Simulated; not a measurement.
# B on Nb(110): change of the work function, part 2 of 2

Aim: the work function of Nb(110) at several coverages of B (longbridge site), and the dipole that each adsorbate carries.

Plane-wave DFT, PBE, built-in PAW (the session's first sound run).

So far, work function, upper face (eV): step 2 (the clean slab) 4.49; step 3 (17 atoms, coverage 0.25 ML, cell 2x2) 4.96; step 4 (18 atoms, coverage 0.5 ML, cell 2x2) 4.95; step 5 (5 atoms, coverage 1 ML, cell 1x1) 5.08.

### Step 6. Work function against coverage

This step: plane-wave DFT, PBE, built-in PAW; work function against coverage.

The runs are now put side by side.

This step gave:

- work function of the clean face: 4.485 eV
- largest change of the work function: 0.5985 eV

Table of work function of the covered face by coverage:

```tsv
coverage (adsorbates/nm²)	work function of the covered face (eV)
0.00	4.49
3.25	4.96
6.49	4.95
12.99	5.08
```

The dipole per adsorbate comes from the change of the cell's dipole. Coverage, by row:

```tsv
coverage (1/nm²)	coverage (ML)	work function (eV)	change (eV)	dipole per adsorbate, positive end outwards (debye)	mean height of the added atoms over the highest substrate atom (Å)
3.247	0.25	4.964	0.4788	-0.388	0.997
6.493	0.5	4.955	0.4696	-0.186	0.9774
12.99	1	5.084	0.5985	-0.116	1.33
```

### Step 7. The slab at 0.25 ML, atoms frozen

This step: plane-wave DFT, PBE, built-in PAW.

System of this step: Nb16B (B/Nb(110)). The cell holds 17 atoms: 16 Nb and 1 B. Its edges and angles: a = 5.716 Å, b = 5.716 Å, c = 26.784 Å, α = 90.0°, β = 90.0°, γ = 70.5°. Vacuum lies along c.

To see where the charge goes, the covered slab, the bare substrate and the adsorbate layer are each run at the same frozen positions and on the same grid.

The input, input.yaml:

```yaml
crystal:
  lattice:
    - [4.6669047558, -3.3, 0.0]
    - [4.6669047558, 3.3, 0.0]
    - [0.0, 0.0, 26.784477189]
  atoms:
    - { symbol: Nb, position: [0.0, 0.0, 0.3360155189] }
    - { symbol: Nb, position: [0.25, 0.25, 0.4231350979] }
    - { symbol: Nb, position: [0.0, 0.0, 0.5098135181] }
    - { symbol: Nb, position: [0.2349418768, 0.2349418768, 0.6005680249] }
    - { symbol: Nb, position: [0.0, 0.5, 0.3360155189] }
    - { symbol: Nb, position: [0.25, 0.75, 0.4231350979] }
    - { symbol: Nb, position: [0.0, 0.5, 0.5111983867] }
    - { symbol: Nb, position: [0.2748818836, 0.7251181164, 0.5957396266] }
    - { symbol: Nb, position: [0.5, 0.0, 0.3360155189] }
    - { symbol: Nb, position: [0.75, 0.25, 0.4231350979] }
    - { symbol: Nb, position: [0.5, 0.0, 0.5111983867] }
    - { symbol: Nb, position: [0.7251181164, 0.2748818836, 0.5957396266] }
    - { symbol: Nb, position: [0.5, 0.5, 0.3360155189] }
    - { symbol: Nb, position: [0.75, 0.75, 0.4231350979] }
    - { symbol: Nb, position: [0.5, 0.5, 0.5087123043] }
    - { symbol: Nb, position: [0.7650581232, 0.7650581232, 0.6005680249] }
    - { symbol: B, position: [0.0, 0.0, 0.6377899141] }
kpoints:
  mp_grid: { grid: [6, 6, 1] }
hamiltonian:
  xc: pbe
scf:
  occupations: { method: fermi_dirac, width: 0.1 }
  convergence: { dr2_threshold: 1.0e-08 }
efield:
  axis: 3
  dipole_correction: true
  ramp_position: 0.97
  ramp_width: 0.06
output:
  write_potential: true
  write_density: true
  volumetric_format: npy
```

Launch:

```
$ dft run input.yaml --threads 4 --pin off --max-ram 6144MiB --backend cpu --events-out ev --progress --plain --runs-dir out
```

Elapsed: 72 s, on 4 threads of AMD EPYC 7R43, shared host; peak memory 2.9 GiB; 4.5 min of CPU time.

Numbers from this step:

| Property | Result |
| --- | --- |
| energy at zero smearing | -72983.9211 eV |
| work function, upper face | 4.964 eV |
| work function, lower face | 4.536 eV |
| dipole along the normal | -0.07284 e·Å |
| step between the vacuum levels | 0.4279 eV |

The work function of the upper face is 4.96 eV.

### Step 8. The substrate of the 0.25 ML cell alone

System of this step: B/Nb(110), substrate alone, atoms held. The cell holds 16 atoms: 16 Nb. Its edges and angles: a = 5.716 Å, b = 5.716 Å, c = 26.784 Å, α = 90.0°, β = 90.0°, γ = 70.5°. Vacuum lies along c.

The second part, atoms unmoved.

input.yaml, as its differences from that of step 7:

```diff
@@ -22,3 +22,2 @@
     - { symbol: Nb, position: [0.7650581232, 0.7650581232, 0.6005680249] }
-    - { symbol: B, position: [0.0, 0.0, 0.6377899141] }
 kpoints:
```

It took 72 s on 4 threads; peak memory 2.8 GiB.

Numbers from this step:

| Property | Result |
| --- | --- |
| energy at zero smearing | -72828.2139 eV |
| work function, upper face | 4.511 eV |
| dipole along the normal | 0.002948 e·Å |

The work function of the upper face is 4.51 eV.

### Step 9. The adsorbate layer of the 0.25 ML cell alone

System of this step: B/Nb(110), adsorbate layer alone, atoms held. The cell holds 1 atom: 1 B. Its edges and angles: a = 5.716 Å, b = 5.716 Å, c = 26.784 Å, α = 90.0°, β = 90.0°, γ = 70.5°. Vacuum lies along c.

The third part; a free layer of atoms may carry a moment, so spin is on.

input.yaml, the sections that differ from step 8:

```yaml
crystal:
  lattice:
    - [4.6669047558, -3.3, 0.0]
    - [4.6669047558, 3.3, 0.0]
    - [0.0, 0.0, 26.784477189]
  atoms:
    - { symbol: B, position: [0.0, 0.0, 0.6377899141], spin: 1.0 }
magnetization:
  spin_polarized: true
# kpoints, hamiltonian, scf, efield, output: as in step 8
```

The job ended after 15 s (4 threads; peak memory 0.9 GiB; 57 s of CPU time).

Numbers from this step:

| Property | Result |
| --- | --- |
| energy at zero smearing | -149.6551 eV |
| total moment | 0.9982 μB |
| site moments | 0.9610 μB |
| dipole along the normal | -2.26e-6 e·Å |

Site moment by atom:

```tsv
atom	site moment (μB)
B1	0.961
```

The free layer carries a moment of 1.0 μB a cell.

### Step 10. Where the charge went at 0.25 ML

This step: plane-wave DFT, PBE, built-in PAW; density difference on adsorption.

The densities of the parts are taken from that of the whole and averaged over planes; the first moment of what is left gives the step in the potential.

This step gave:

```
largest charge moved                 : -0.003997 e/Å²
potential step from the moved charge : 0.4456 eV
```

Planar mean, whole system less its parts. Table of electron density difference by z:

```tsv
z (Å)	electron density difference (e/Å³)
4	1.9e-7
5	1.7e-6
6	1.2e-5
7	5.3e-5
8	-1.2e-4
9	5.5e-4
10	-1.1e-4
11	-1.2e-4
12	1.4e-4
13	-5.1e-4
14	0.00133
15	-0.00462
16	-9.0e-4
17	0.00739
18	-0.00174
19	-4.7e-4
20	-8.2e-5
21	-1.1e-5
22	-1.4e-6
23	-1.6e-7
```

Planar mean, whole system less its parts. Table of electrons moved below z by z:

```tsv
z (Å)	electrons moved below z (e/Å²)
4	1.0e-7
5	9.2e-7
6	7.1e-6
7	4.0e-5
8	4.0e-5
9	7.8e-5
10	-8.5e-5
11	3.2e-5
12	5.0e-5
13	-2.2e-4
14	6.8e-4
15	-6.5e-4
16	-0.00383
17	4.3e-4
18	0.00117
19	2.4e-4
20	3.6e-5
21	4.8e-6
22	6.8e-7
23	2.0e-7
```

### Step 11. Varying the input: hamiltonian.hubbard

This step: plane-wave DFT, PBE, built-in PAW, but for the change named below.

System of this step: Nb4B (B/Nb(110)). The cell holds 5 atoms: 4 Nb and 1 B. Its edges and angles: a = 2.858 Å, b = 2.858 Å, c = 26.784 Å, α = 90.0°, β = 90.0°, γ = 70.5°. Vacuum lies along c.

A run with a changed input: it repeats the earlier run at 1 ML with hamiltonian.hubbard to sites: [species: Nb, l: d, u_eff: 1.0], double_counting: fll.

input.yaml, the sections that differ from step 9:

```yaml
crystal:
  lattice:
    - [2.3334523779, -1.65, 0.0]
    - [2.3334523779, 1.65, 0.0]
    - [0.0, 0.0, 26.784477189]
  atoms:
    - { symbol: Nb, position: [0.0, 0.0, 0.3360155189] }
    - { symbol: Nb, position: [0.5, 0.5, 0.4231350979] }
    - { symbol: Nb, position: [0.0, 0.0, 0.5113508672] }
    - { symbol: Nb, position: [0.5, 0.5, 0.594860157] }
    - { symbol: B, position: [0.0, 0.0, 0.6639844811] }
kpoints:
  mp_grid: { grid: [11, 11, 1] }
hamiltonian:
  xc: pbe
  hubbard: { sites: [{ species: Nb, l: d, u_eff: 1.0 }], double_counting: fll }
relax:
  f_tol: 0.02
  max_steps: 60
  constraints: [{ sites: [0, 1] }]
output:
  bader: true
  write_potential: true
  write_density: true
  volumetric_format: npy
# scf, efield: as in step 9
# magnetization: removed
```

The job ended after 81 s (4 threads; peak memory 0.7 GiB).

Relaxation path:

```tsv
step	energy less that of the first step (eV)	largest force component (eV/Å)
1	0.0000	2.5068
2	-0.7116	1.1728
3	-0.7479	1.1822
4	-0.8052	0.1453
5	-0.8062	0.0037
```

Forces are held to the 4 operations that the run works with; a distortion that breaks them can't arise in this run.

The atoms that moved most (Å):

```tsv
atom	dx	dy	dz	length
B5	0.000	0.000	-0.366	0.366
Nb4	0.000	0.000	0.158	0.158
Nb3	0.000	0.000	-0.029	0.029
```

Final coordinates:

```xyz
5
Lattice="2.3335 -1.6500 0.0000 2.3335 1.6500 0.0000 0.0000 0.0000 26.7845" Properties=species:S:1:pos:R:3
Nb    0.0000    0.0000    9.0000
Nb    2.3335    0.0000   11.3335
Nb    0.0000    0.0000   13.6677
Nb    2.3335    0.0000   16.0909
B     0.0000    0.0000   17.4188
```

This step gave:

```
energy at zero smearing        : -18357.1375 eV
work function, upper face      : 5.083 eV
work function, lower face      : 4.514 eV
dipole along the normal        : -0.02422 e·Å
step between the vacuum levels : 0.5691 eV
```

```tsv
quantity	this run	earlier run	difference
work function, upper face (eV)	5.083	5.084	-4.0e-4
work function, lower face (eV)	4.514	4.565	-0.051
dipole along the normal (e·Å)	-0.02422	-0.02207	-0.0021
```

What moves beyond 0.01 in its unit (for the dipole 0.5 % and 5e-5 e·Å): dipole along the normal (-0.00215 e·Å) and work function, lower face (-0.0509 eV).

### Step 12. A changed input

This step: plane-wave DFT, PBE, built-in PAW.

System of this step: Nb(110). The cell holds 4 atoms: 4 Nb. Its edges and angles: a = 2.858 Å, b = 2.858 Å, c = 25.000 Å, α = 90.0°, β = 90.0°, γ = 70.5°. Vacuum lies along c.

An input spoilt on purpose, to show how the run answers: it repeats the earlier run at 0 ML with efield.amplitude to 0 and efield.dipole_correction from true to false, and scf.max_iter set to 60.

The input, input.yaml:

```yaml
crystal:
  lattice:
    - [2.3334523779, -1.65, 0.0]
    - [2.3334523779, 1.65, 0.0]
    - [0.0, 0.0, 25.0003571337]
  atoms:
    - { symbol: Nb, position: [0.0, 0.0, 0.3599948573] }
    - { symbol: Nb, position: [0.5, 0.5, 0.4533316191] }
    - { symbol: Nb, position: [0.0, 0.0, 0.5466683809] }
    - { symbol: Nb, position: [0.5, 0.5, 0.6400051427] }
kpoints:
  mp_grid: { grid: [11, 11, 1] }
hamiltonian:
  xc: pbe
scf:
  occupations: { method: fermi_dirac, width: 0.1 }
  convergence: { dr2_threshold: 1.0e-08 }
  max_iter: 60
efield:
  axis: 3
  dipole_correction: false
  ramp_position: 0.97
  ramp_width: 0.06
  amplitude: 0
relax:
  f_tol: 0.02
  max_steps: 60
  constraints: [{ sites: [0, 1] }]
output:
  write_potential: true
  write_density: true
  volumetric_format: npy
```

The job ended after 0.05 s (4 threads; peak memory 0.044 GiB).

The input was rejected at the start.

The program's message: “Error: invalid value for `efield.amplitude`: is zero with dipole_correction: false — the section would apply nothing; set a non-zero amplitude, enable dipole_correction, or remove the block”

The fault put into the input: a field block that applies nothing.

### Step 13. What came out

| Quantity | Value |
| --- | --- |
| work function of the clean face | 4.49 eV |
| work function at 0.25 ML | 4.96 eV |
| work function at 0.5 ML | 4.95 eV |
| work function at 1 ML | 5.08 eV |
| dipole per adsorbate at 0.25 ML, positive end outwards | -0.39 D |
| step of the potential from the moved charge at 0.25 ML, upper less lower side, atoms held | 0.446 eV |

In words: B raises the work function of Nb(110) at the lowest coverage, by 0.48 eV: the adsorbate layer has its negative end outwards. The dipole per adsorbate falls from 0.39 to 0.12 D as the layer fills. Neighbouring dipoles depolarise each other, and heights and bonding change with coverage too. The slab has 4 layers, at the tabulated experimental lattice constant, one starting site was run, and quantum-size effects of a slab this thin can reach one or two tenths of an eV.

[Logs are printed without paths, hosts, clocks, repeated set-up lines and the standing remarks that a program may print on its own settings, such as how far it seeks lower states.]

[Hosts, paths, dates, database ids (printed as entryN), source tags and the programs' standing remarks are cut or masked in the printed files.]

[Maps of the electrostatic potential energy from the program leave out the sawtooth potential of an applied field or a dipole correction, so their vacuum need not be flat; planar profiles and work functions include it.]
